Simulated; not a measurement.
**Stack of Mo2CS2 MXene under TiGe2N4, upper layer turned by 180° in a perpendicular field**

Wanted: the out-of-plane response of the stack of Mo2CS2 MXene under TiGe2N4, upper layer turned by 180°. A positive field points along +c.

Method: plane-wave DFT, PBE-D3(BJ), built-in PAW, in the first sound run; inputs show where later runs differ.

## (1) The starting structure

The cell holds 12 atoms: 2 S, 2 Mo, 1 C, 4 N, 2 Ge and 1 Ti. Its edges and angles: a = 3.022 Å, b = 3.022 Å, c = 63.386 Å, α = 90.0°, β = 90.0°, γ = 120.0°. Regions: layer 1: Mo2CS2 MXene, 5 atoms (2 S, 2 Mo and 1 C); layer 2: TiGe2N4, 7 atoms (4 N, 2 Ge and 1 Ti). Vacuum lies along c.

Coordinates:

```xyz
12
Lattice="3.0224 0.0000 0.0000 -1.5112 2.6174 0.0000 0.0000 0.0000 63.3861" Properties=species:S:1:pos:R:3
S     0.0000    1.7450   23.6000
Mo    1.5112    0.8725   25.2984
C     0.0000    0.0000   26.4918
Mo    0.0000    1.7450   27.6853
S     1.5112    0.8725   29.3837
N     0.0000    1.7450   32.4837
Ge    0.0000    0.0000   33.0714
N     0.0000    0.0000   34.9114
Ti    0.0000    1.7450   36.1349
N     0.0000    0.0000   37.3583
Ge    0.0000    0.0000   39.1983
N     0.0000    1.7450   39.7861
```

## (2) Relaxing the slab

The starting cell is a guess, so the in-plane lattice and the atoms are relaxed first, with the slab cut off from its images along the normal.

input.yaml

```yaml
crystal:
  lattice:
    - [3.022368, 0.0, 0.0]
    - [-1.511184, 2.6174474676, 0.0]
    - [0.0, 0.0, 63.3860531268]
  atoms:
    - { symbol: S, position: [0.3333333333, 0.6666666667, 0.3723216518] }
    - { symbol: Mo, position: [0.6666666667, 0.3333333333, 0.3991155277] }
    - { symbol: C, position: [0.0, 0.0, 0.4179442792] }
    - { symbol: Mo, position: [0.3333333333, 0.6666666667, 0.4367730306] }
    - { symbol: S, position: [0.6666666667, 0.3333333333, 0.4635669066] }
    - { symbol: "N", position: [0.3333333333, 0.6666666667, 0.5124735642] }
    - { symbol: Ge, position: [0.0, 0.0, 0.5217463315] }
    - { symbol: "N", position: [0.0, 0.0, 0.5507747993] }
    - { symbol: Ti, position: [0.3333333333, 0.6666666667, 0.5700759562] }
    - { symbol: "N", position: [0.0, 0.0, 0.5893771131] }
    - { symbol: Ge, position: [0.0, 0.0, 0.6184055809] }
    - { symbol: "N", position: [0.3333333333, 0.6666666667, 0.6276783482] }
  periodic: [true, true, false]
kpoints:
  mp_grid: { grid: [12, 12, 1] }
hamiltonian:
  xc: pbe
  dispersion: d3bj
scf:
  occupations: { method: fermi_dirac, width: 0.05 }
  convergence: { dr2_threshold: 1.0e-09 }
relax:
  f_tol: 0.004
  max_steps: 90
  cell: {}
output:
  write_potential: true
  write_density: true
  volumetric_format: npy
```

Run with:

```sh
$ dft run input.yaml --threads 4 --pin off --max-ram 12288MiB --backend cpu --events-out ev --progress --plain --runs-dir out
```

Numbers of over 12 decimals in the logs are rounded to 6 here.

Log:

```text
Warning: relax.cell: scf.convergence.dr2_threshold = 1e-9 eV is looser than the 1.75001252439e-10 eV advised for a relaxation that steers and ends on the stress (1e-10 eV for each atom of the cell: 12, times the square of relax.cell.stress_2d_tol = 0.05 N/m over 26.2 Å (the atoms' height at the walk's start and 5 Å past either face), 1.909e-2 GPa, over a crystal's default 0.05). What an SCF threshold leaves in a stress goes as its square root, and in the free energy as the threshold itself, and one threshold admits the most on a small cell: [figures from the program's tests cut] Set scf.convergence.dr2_threshold to 1.75001252439e-10 eV or tighter. [rest of the remark cut]
Engine: dft, x86_64-unknown-linux-gnu
Pseudopotentials: kind: paw
Pseudopotential: S, paw, valence charge 6, recommended cutoff 420 eV (normal), S.paw
Pseudopotential: Mo, paw, valence charge 14, recommended cutoff 420 eV (normal), Mo.paw
Pseudopotential: C, paw, valence charge 4, recommended cutoff 420 eV (normal), C.paw
Pseudopotential: N, paw, valence charge 5, recommended cutoff 420 eV (normal), N.paw
Pseudopotential: Ge, paw, valence charge 14, recommended cutoff 420 eV (normal), Ge.paw
Pseudopotential: Ti, paw, valence charge 12, recommended cutoff 420 eV (normal), Ti.paw
Functional definition: PBE
  parameter kappa = 0.804
  parameter beta = 0.066725
  exchange = pbe_x(kappa = kappa, mu = beta*pi^2/3)
  correlation = pbe_c(beta = beta)
Crystal: 12 atoms, lattice volume = 501.440 Å³
Basis set: ecut = 420 eV, 9631 PW (Γ), exchange–correlation on 48×48×864 points (8 copies of the dense FFT grid, shifted against one another)
Bands: 64, of which v1, the nominal top of the filled ones, is band 52 counted from 1 (51 counted from 0)
Symmetry: 6 space group operations
Space group: P3m1 (ITA 156), of the structure as read, at distance tolerance 7.9e-5 Å
k-points: 19 of 144 (time reversal used)
Non-local potential: S, projectors of the file, l = 0: 2, l = 1: 2, l = 2: 2
Non-local potential: Mo, projectors of the file, l = 0: 3, l = 1: 2, l = 2: 2, l = 3: 1
Non-local potential: C, projectors of the file, l = 0: 2, l = 1: 2, l = 2: 1
Non-local potential: N, projectors of the file, l = 0: 2, l = 1: 2, l = 2: 1
Non-local potential: Ge, projectors of the file, l = 0: 2, l = 1: 2, l = 2: 3, l = 3: 1
Non-local potential: Ti, projectors of the file, l = 0: 3, l = 1: 2, l = 2: 3, l = 3: 1
PAW form: soft (Blöchl's): semilocal exchange-correlation on the pseudo side does not see the compensation charge
PAW one-centre angular grid: S, 110 points (default); XC on 64 Gauss nodes
PAW one-centre angular grid: Mo, 590 points (default); XC on 64 Gauss nodes
PAW one-centre angular grid: C, 110 points (default); XC on 64 Gauss nodes
PAW one-centre angular grid: N, 110 points (default); XC on 64 Gauss nodes
PAW one-centre angular grid: Ge, 590 points (default); XC on 64 Gauss nodes
PAW one-centre angular grid: Ti, 590 points (default); XC on 64 Gauss nodes
Initial density: superposition of atomic densities (neutral atoms: chi_scale 0, normalization atom), corrected by the library's trained network
Initial wavefunctions: pseudopotential atomic-orbital guess
Functional: x = pbe(κ = 0.804, μ = 0.219515), c = pbe(β = 0.066725)
SCF iter   1: F=—  HF=-24600.206524 eV  |F-HF|=—  |Δ(HF+E_count)|=         —  Δρ=3.30e-3  dr2=2.98e-1  ethr=1.77e-3  ⟨swp⟩=11.2  Hψ=7589  notcnv=0  defer=25
preconditioner: auto → LDOS  [metal: Δε(μ)=0.038 eV  Ē_g=13.634 eV  σ=0.050 eV  W_gap=0.19  n_scr=42 (ndim 8)  ℏωp=14.8 eV  f_vac=0.692  D(μ)=3.40/eV (n_scr^D=22)  β→1.0]
SCF iter   2: F=—  HF=-24600.280547 eV  |F-HF|=—  |Δ(HF+E_count)|=   7.40e-2  Δρ=7.51e-3  dr2=7.85e-1  ethr=2.87e-4  ⟨swp⟩=4.5  Hψ=2899  notcnv=0  defer=44  recentre
SCF iter   3: F=—  HF=-24600.205505 eV  |F-HF|=—  |Δ(HF+E_count)|=   7.50e-2  Δρ=2.11e-3  dr2=1.25e-1  ethr=2.87e-4  ⟨swp⟩=4.2  Hψ=2420  notcnv=0  defer=46
SCF iter   4: F=—  HF=-24600.202432 eV  |F-HF|=—  |Δ(HF+E_count)|=   3.07e-3  Δρ=7.06e-4  dr2=1.32e-2  ethr=1.20e-4  ⟨swp⟩=1.8  Hψ=1794  notcnv=0  defer=43
SCF iter   5: F=—  HF=-24600.202489 eV  |F-HF|=—  |Δ(HF+E_count)|=   5.69e-5  Δρ=3.41e-4  dr2=4.95e-3  ethr=1.27e-5  ⟨swp⟩=3.0  Hψ=2025  notcnv=0  defer=43
SCF iter   6: F=—  HF=-24600.202355 eV  |F-HF|=—  |Δ(HF+E_count)|=   1.34e-4  Δρ=1.94e-4  dr2=3.86e-4  ethr=4.76e-6  ⟨swp⟩=2.3  Hψ=1665  notcnv=0  defer=43
SCF iter   7: F=—  HF=-24600.202397 eV  |F-HF|=—  |Δ(HF+E_count)|=   4.22e-5  Δρ=8.66e-5  dr2=7.64e-5  ethr=3.71e-7  ⟨swp⟩=3.3  Hψ=2573  notcnv=0  defer=43
SCF iter   8: F=—  HF=-24600.202391 eV  |F-HF|=—  |Δ(HF+E_count)|=   5.85e-6  Δρ=3.36e-5  dr2=2.30e-5  ethr=7.35e-8  ⟨swp⟩=3.1  Hψ=2399  notcnv=0  defer=43
SCF iter   9: F=—  HF=-24600.202392 eV  |F-HF|=—  |Δ(HF+E_count)|=   1.27e-6  Δρ=2.09e-5  dr2=5.09e-6  ethr=2.21e-8  ⟨swp⟩=3.1  Hψ=2132  notcnv=0  defer=43
SCF iter  10: F=—  HF=-24600.202703 eV  |F-HF|=—  |Δ(HF+E_count)|=   3.11e-4  Δρ=8.42e-6  dr2=9.08e-7  ethr=4.89e-9  ⟨swp⟩=3.1  Hψ=2188  notcnv=0  defer=44
SCF iter  11: F=—  HF=-24600.202704 eV  |F-HF|=—  |Δ(HF+E_count)|=   8.59e-7  Δρ=2.78e-6  dr2=1.05e-7  ethr=8.73e-10  ⟨swp⟩=3.3  Hψ=2188  notcnv=0  defer=44
SCF iter  12: F=—  HF=-24600.202704 eV  |F-HF|=—  |Δ(HF+E_count)|=   1.14e-7  Δρ=1.42e-6  dr2=1.16e-8  ethr=1.01e-10  ⟨swp⟩=3.1  Hψ=2390  notcnv=0  defer=44
SCF iter  13: F=—  HF=-24600.202704 eV  |F-HF|=—  |Δ(HF+E_count)|=   3.88e-8  Δρ=7.55e-7  dr2=2.61e-9  ethr=1.12e-11  ⟨swp⟩=3.3  Hψ=2579  notcnv=0  defer=44
SCF iter  14: F=-24600.202704 eV  HF=-24600.202704 eV  |F-HF|=1.23e-8  |Δ(HF+E_count)|=   3.61e-8  Δρ=3.16e-7  dr2=7.80e-10  ethr=1.00e-12  ⟨swp⟩=13.0  Hψ=10245  notcnv=0
SCF 1 converged in 14 iterations: F = -24600.202704 eV  dr2 = 7.80e-10
  greatest PAW one-centre occupation: 0.999 electrons in one spin orbital (limit 2), on the Ti atom at site 8 (counted from 0), in its partial waves of l = 0
relax step   1: F+E_penalty+E_count = -24600.20270431 eV  Δ(F+E_penalty+E_count) = +0.000e0 eV  max|allowed force component| = 2.175e0 eV/Å  Δτ_max = 0.0000 Å  P = +14.773 N/m  Ω = 501.440 Å³  fix = [c, alpha, beta]  reactions: c +0.000 N/m  (14 SCF iters, accepted)
Crystal: 12 atoms, lattice volume = 521.281 Å³
Basis set: ecut = 420 eV, 10147 PW (Γ), exchange–correlation on 48×48×864 points (8 copies of the dense FFT grid, shifted against one another)
Initial density: handed on by an earlier stage of this run
Initial wavefunctions: those handed on with the density
iter 1 solved again at ethr=8.63e-4 eV; its pass at ethr=3.10e-3 eV (dr2=8.97e-1 eV) is discarded
[...]
relax step  10: F+E_penalty+E_count = -24600.48789038 eV  Δ(F+E_penalty+E_count) = -6.452e-5 eV  max|allowed force component| = 5.888e-3 eV/Å  Δτ_max = 0.0035 Å  P = +0.007 N/m  Ω = 513.585 Å³  energy of the carried Pulay correction = -6.616e-3 eV  fix = [c, alpha, beta]  reactions: c +0.000 N/m  (9 SCF iters, accepted)
relax step  11: F+E_penalty+E_count = -24600.48789854 eV  Δ(F+E_penalty+E_count) = -8.156e-6 eV  max|allowed force component| = 1.561e-3 eV/Å  Δτ_max = 0.0014 Å  P = -0.000 N/m  Ω = 513.576 Å³  energy of the carried Pulay correction = -6.611e-3 eV  fix = [c, alpha, beta]  reactions: c -0.000 N/m  (9 SCF iters, accepted)
relax step  12: F+E_penalty+E_count = -24600.49546046 eV  Δ(F+E_penalty+E_count) = -7.562e-3 eV  max|allowed force component| = 1.677e-3 eV/Å  Δτ_max = 0.0000 Å  P = +0.167 N/m  Ω = 513.576 Å³  fix = [c, alpha, beta]  reactions: c +0.000 N/m  stress off target by 1.67e-1 N/m on what of the cell is left free  SCF on the basis re-selected at this cell (its energy is not comparable with the rows above)  (7 SCF iters)
relax step  13: F+E_penalty+E_count = -24600.49529497 eV  Δ(F+E_penalty+E_count) = +1.655e-4 eV  max|allowed force component| = 1.248e-3 eV/Å  Δτ_max = 0.0017 Å  P = -0.054 N/m  Ω = 513.915 Å³  energy of the carried Pulay correction = -1.851e-4 eV  fix = [c, alpha, beta]  reactions: c -0.000 N/m  (9 SCF iters, accepted)
relax step  14: F+E_penalty+E_count = -24600.49533806 eV  Δ(F+E_penalty+E_count) = -4.309e-5 eV  max|allowed force component| = 3.989e-4 eV/Å  Δτ_max = 0.0005 Å  P = +0.002 N/m  Ω = 513.840 Å³  energy of the carried Pulay correction = -1.441e-4 eV  fix = [c, alpha, beta]  reactions: c +0.000 N/m  (8 SCF iters, accepted)
iter 1 solved again at ethr=1.16e-7 eV; its pass at ethr=3.10e-3 eV (dr2=1.20e-4 eV) is discarded
SCF iter   1: F=—  HF=-24600.494319 eV  |F-HF|=—  |Δ(HF+E_count)|=         —  Δρ=3.00e-5  dr2=1.13e-7  ethr=1.16e-7  ⟨swp⟩=7.3  Hψ=14192  notcnv=0
SCF iter   2: F=—  HF=-24600.495528 eV  |F-HF|=—  |Δ(HF+E_count)|=   1.21e-3  Δρ=2.70e-6  dr2=9.37e-8  ethr=1.08e-10  ⟨swp⟩=5.9  Hψ=4620  notcnv=0
SCF iter   3: F=—  HF=-24600.495522 eV  |F-HF|=—  |Δ(HF+E_count)|=   6.15e-6  Δρ=2.84e-6  dr2=9.75e-8  ethr=9.01e-11  ⟨swp⟩=2.9  Hψ=2209  notcnv=0
SCF iter   4: F=—  HF=-24600.495527 eV  |F-HF|=—  |Δ(HF+E_count)|=   4.95e-6  Δρ=8.03e-7  dr2=7.02e-9  ethr=9.01e-11  ⟨swp⟩=2.9  Hψ=2149  notcnv=0
SCF iter   5: F=-24600.495528 eV  HF=-24600.495528 eV  |F-HF|=3.39e-7  |Δ(HF+E_count)|=   8.52e-7  Δρ=2.72e-7  dr2=9.41e-10  ethr=1.00e-12  ⟨swp⟩=17.1  Hψ=12695  notcnv=0
SCF 15 converged in 5 iterations: F = -24600.495528 eV  dr2 = 9.41e-10
relax step  15: F+E_penalty+E_count = -24600.49552785 eV  Δ(F+E_penalty+E_count) = -1.898e-4 eV  max|allowed force component| = 4.032e-4 eV/Å  Δτ_max = 0.0000 Å  P = +0.004 N/m  Ω = 513.840 Å³  fix = [c, alpha, beta]  reactions: c +0.000 N/m  stress off target by 3.95e-3 N/m on what of the cell is left free  SCF on the basis re-selected at this cell (its energy is not comparable with the rows above)  (5 SCF iters)
basis re-selected at this cell: Δ(F+E_penalty+E_count) = -1.898e-4 eV, ΔP = +0.002 N/m vs the last step (what re-selecting the basis moved, of the pressure what is left beyond the Pulay correction that the steps carried, after the strain that the cell walked since its last selection, with what the two solves' SCF thresholds leave and, on support functions, any second-order correction that the steps lacked; it is no m [...]
WARN: The output density's exchange-correlation potential varies sharply where the density is thin. Do not read a vacuum level from v_tot or v_xc, or from such a field of the output density. On a cell that repeats whose density bears no net charge and no dipole along the vacuum's axis use v_es (v_loc + v_h of the components); under efield.dipole_correction with no amplitude use v_es + v_field, which holds any externa [...]
SCF converged after 5 iterations
Free energy (F): -24600.495528 eV
Harris-Foulkes:  -24600.495528 eV  (|F-HF|=3.39e-7)
Internal energy: -24600.473051 eV  (E = F + TS)
E sigma→0 (E₀):  -24600.484290 eV
Entropy (-TS):   -0.022476 eV (-1.873 meV/atom)
Fermi energy:    -5.351976 eV
--- Per-component energies (eV) ---
  E_band       = -2457.753116
  E_kinetic    = 2207.618810
  E_local      = -1194819.500141  (includes V_loc(G=0)·N_el)
  E_nonlocal   = 1402.397545
  E_hartree    = 595595.738859
  E_xc         = -1100.909923
  E_vxc        = -1253.334917  (∫ρ·V_xc dr)
  E_paw        = -13303.866962  (= ΣΔE_a)
  E_vpaw       = -1186.424015  (= ΣTr[D̂ρ^β])
  E_aug_tail   = 0.000994  (compensation charges beyond the density's cutoff)
  E_ewald      = 585421.868430
  E_disp       = -3.820664  (pairwise vdW)
  E_smearing   = -0.022476  (= −TS)
  E_closure    = -0.000000  (closes the sum)
  Σ components = -24600.495528   (vs F -24600.495528, Δ=0.00e0)
--- Forces (eV/Å), atoms counted from 1 ---
  atom   1  S      0.00000000     0.00000000     0.00004257
  atom   2  Mo     0.00000000    -0.00000000    -0.00040152
  atom   3  C      0.00000000     0.00000000     0.00002424
  atom   4  Mo     0.00000000     0.00000000     0.00037883
  atom   5  S      0.00000000    -0.00000000    -0.00018812
  atom   6  N      0.00000000     0.00000000    -0.00008883
  atom   7  Ge     0.00000000    -0.00000000     0.00019594
  atom   8  N      0.00000000     0.00000000    -0.00027038
  atom   9  Ti     0.00000000     0.00000000     0.00001670
  atom  10  N      0.00000000     0.00000000     0.00013142
  atom  11  Ge     0.00000000    -0.00000000     0.00007243
  atom  12  N      0.00000000     0.00000000     0.00010698
  max |Σ_I F_I| component: 2.03e-5 eV/Å
--- 2D stress c σ (N/m, compression-positive) ---
        0.003949      -0.000000       0.000000
       -0.000000       0.003949       0.000000
        0.000000       0.000000       0.000000
  P = ½ c Tr σ = 0.0039 N/m
--- Band table (eV; the first three rows and the last of 19) ---
  k-point 0: bands = [... 48 lower, -6.8667, -6.8667, -6.5201, -5.4240, -5.4240, -5.2188, -5.2188, -4.7151, ... 8 higher]
  k-point 1: bands = [... 48 lower, -7.1650, -7.1011, -6.4412, -5.6041, -5.5337, -5.1091, -4.8259, -4.4858, ... 8 higher]
  k-point 2: bands = [... 48 lower, -7.4156, -7.1893, -6.5499, -5.8785, -5.7119, -4.8930, -4.5554, -4.1591, ... 8 higher]
  k-point 18: bands = [... 48 lower, -7.4123, -6.8237, -5.6615, -4.8933, -4.8814, -4.8655, -4.2289, -4.1298, ... 8 higher]
  the weakly bound empty levels are not read free of the cell's end (no_gap_told)
--- Relaxed structure (13 steps of the walk, 12 accepted, 2 SCFs on fresh bases) ---
  F+E_penalty+E_count = -24600.49552785 eV   max|allowed force component| = 4.032e-4 eV/Å   (the final SCF, on the basis selected at the relaxed cell)
  cell:  # Å, volume = 513.8401 Å³
    - [3.059510, 2.749037858382479e-18, 0]
    - [-1.529755, 2.649613, 0]
    - [0, 0, 63.3860531268]
  atoms:
    - { symbol: S, position: [0.333333, 0.666667, 0.373684] }
    - { symbol: Mo, position: [0.666667, 0.333333, 0.399858] }
    - { symbol: C, position: [-1.4709419859664932e-17, -2.441462670150906e-17, 0.419473] }
    - { symbol: Mo, position: [0.333333, 0.666667, 0.439112] }
    - { symbol: S, position: [0.666667, 0.333333, 0.465185] }
    - { symbol: N, position: [0.333333, 0.666667, 0.511622] }
    - { symbol: Ge, position: [-1.1883895418214273e-17, -2.4414626701505788e-17, 0.521455] }
    - { symbol: N, position: [-1.2566145315071182e-17, -2.4414626701505776e-17, 0.550923] }
    - { symbol: Ti, position: [0.333333, 0.666667, 0.569040] }
    - { symbol: N, position: [-8.64514274163455e-18, -2.4414626701505788e-17, 0.587000] }
    - { symbol: Ge, position: [-9.559269671726357e-18, -2.4414626701505776e-17, 0.616617] }
    - { symbol: N, position: [0.333333, 0.666667, 0.626283] }
```

The job ended after 5.6 min (4 threads of Intel Xeon Platinum 8375C at 2.90GHz (Ice Lake), shared host; peak memory 1.5 GiB; 22 min of CPU time).

Relaxation path:

```csv
step,energy less that of the first step (eV),largest force component (eV/Å),volume (Å³)
1,0.0000,2.1754,501.44
2,-0.2025,0.4798,521.28
3,-0.2724,0.1801,517.20
4,-0.2770,0.0995,517.33
5,-0.2779,0.0339,517.57
6,-0.2780,0.0287,517.52
7,-0.2784,0.0764,517.14
8,-0.1967,1.1118,510.08
9,-0.2851,0.0221,513.61
10,-0.2852,0.0059,513.59
11,-0.2852,0.0016,513.58
12*,-0.2928,0.0017,513.58
13,-0.2926,0.0012,513.92
14,-0.2926,0.0004,513.84
15*,-0.2928,0.0004,513.84
```

Relaxation steps marked * repeat the geometry before them on a plane-wave basis chosen anew for their cell, so energy and pressure can jump there. Relaxation step 8 was tried and not accepted.

The run keeps the 6 symmetry operations that it works with, so distortions that break them were not tested.

```csv
cell as run,before,after,change
a (Å),3.022,3.060,+1.2 %
b (Å),3.022,3.060,+1.2 %
```

The atoms that moved most (Å, along periodic axes as changes of fractional coordinates times the final cell, across vacuum about the mean position):

```csv
atom,dx,dy,dz,length
N10,0.000,0.000,-0.151,0.151
Mo4,0.000,0.000,0.148,0.148
Ge11,0.000,0.000,-0.113,0.113
S5,0.000,0.000,0.103,0.103
C3,0.000,0.000,0.097,0.097
N12,0.000,0.000,-0.088,0.088
S1,0.000,0.000,0.086,0.086
Ti9,0.000,0.000,-0.066,0.066
```

Final coordinates:

```cif
data_structure
_symmetry_space_group_name_H-M 'P 1'
_symmetry_Int_Tables_number 1
_cell_length_a 3.0595
_cell_length_b 3.0595
_cell_length_c 63.3861
_cell_angle_alpha 90.000
_cell_angle_beta 90.000
_cell_angle_gamma 120.000
_cell_volume 513.84
loop_
_atom_site_label
_atom_site_type_symbol
_atom_site_fract_x
_atom_site_fract_y
_atom_site_fract_z
_atom_site_occupancy
S1 S 0.33333 0.66667 0.37368 1
Mo2 Mo 0.66667 0.33333 0.39986 1
C3 C 0.00000 0.00000 0.41947 1
Mo4 Mo 0.33333 0.66667 0.43911 1
S5 S 0.66667 0.33333 0.46518 1
N6 N 0.33333 0.66667 0.51162 1
Ge7 Ge 0.00000 0.00000 0.52146 1
N8 N 0.00000 0.00000 0.55092 1
Ti9 Ti 0.33333 0.66667 0.56904 1
N10 N 0.00000 0.00000 0.58700 1
Ge11 Ge 0.00000 0.00000 0.61662 1
N12 N 0.33333 0.66667 0.62628 1
```

Numbers from this step:

```
energy at zero smearing : -24600.4843 eV
```

The lattice constant a goes from 3.022 to 3.060 Å.

(Part 1 of 3 ends here.)

[Logs are printed without paths, hosts, clocks, repeated set-up lines and the standing remarks that a program may print on its own settings, such as how far it seeks lower states.]

[Hosts, paths, dates, database ids (printed as entryN), source tags and the programs' standing remarks are cut or masked in the printed files.]

[Maps of the electrostatic potential energy from the program leave out the sawtooth potential of an applied field or a dipole correction, so their vacuum need not be flat; planar profiles and work functions include it.]
